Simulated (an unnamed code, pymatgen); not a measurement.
# From a powder pattern to the unit cell

The list is the powder pattern of one crystalline phase, taken with neutrons of λ = 2.41 Å (absorption by Ir left out). Its formula is BaIr2N2. Its calculated density is 10.67 g/cm³.

The pattern is calculated, not measured: kinematic powder neutron diffraction, constant wavelength, bound coherent scattering lengths of natural elements, Lorentz factor 1/(sin² θ cos θ), nuclear scattering alone (pymatgen; isotropic B of 0.5 Å² (Ir), 0.63 Å² (Ba) and 0.84 Å² (N)). Listed are lines of intensity 1 or more between 0° and 90°.

```tsv
2θ (°)	d (Å)	I
26.081	5.3403	100.0
53.653	2.6701	22.1
53.869	2.6602	58.0
57.611	2.5009	18.1
74.038	2.0014	73.7
76.692	1.9423	16.9
79.496	1.8846	10.1
80.028	1.8741	57.9
```

Q: What are the crystal system, the lattice parameters and the possible space groups?

The lines index on tetragonal axes, where 1/d² = (h² + k²)/a² + l²/c². Least squares over the listed lines gives 1/a² = 0.062413 and 1/c² = 0.008766 Å⁻².

```
2θ (°)  1/d² obs  hkl  1/d² calc
26.081   0.03506  002    0.03507
53.653   0.14026  004    0.14026
53.869   0.14131  103    0.14131
57.611   0.15989  112    0.15989
74.038   0.24965  200    0.24965
76.692   0.26508  114    0.26509
79.496   0.28157  105    0.28157
80.028   0.28472  202    0.28472
```

Cell: a = 4.0028 Å, c = 10.6805 Å; volume 171.1 Å³.

All indices obey h+k+l=2n, so the lattice is body-centred (I). The space group sets no further condition on zones or rows. Absences alone leave I4, I-4, I4/m, I422, I4mm, I-4m2, I-42m and I4/mmm; intensities must choose among them.

Z = ρV/(1.6605 M) = 10.67 × 171.1/(1.6605 × 549.77) = 2.00, so Z = 2.

The pattern was computed from this structure, BaIr₂N₂, I4/mmm (no. 139):

```csv
site,atom,x,y,z
4d,Ir,1/2,0,1/4
2a,Ba,0,0,0
4e,N,1/2,1/2,0.1891
```

A made-up structure: cell and coordinates come from a r2SCAN relaxation of a made-up starting structure.

Measured cost of the runs behind these results (BaIr2N2), all on 4 threads of Arm Neoverse V1, shared host:

| program | run | level | atoms | k-mesh | cutoff | wall time |
| --- | --- | --- | --- | --- | --- | --- |
| pymatgen | neutron powder pattern | – | – | – | – | 1.3 s |
| unnamed code | cell relaxation | r2SCAN | 5 | 9×9×9 | 500 eV | 49 s |

[Logs are printed without paths, hosts, clocks, repeated set-up lines and the standing remarks that a program may print on its own settings, such as how far it seeks lower states.]

[A formula made up here can match a known compound.]
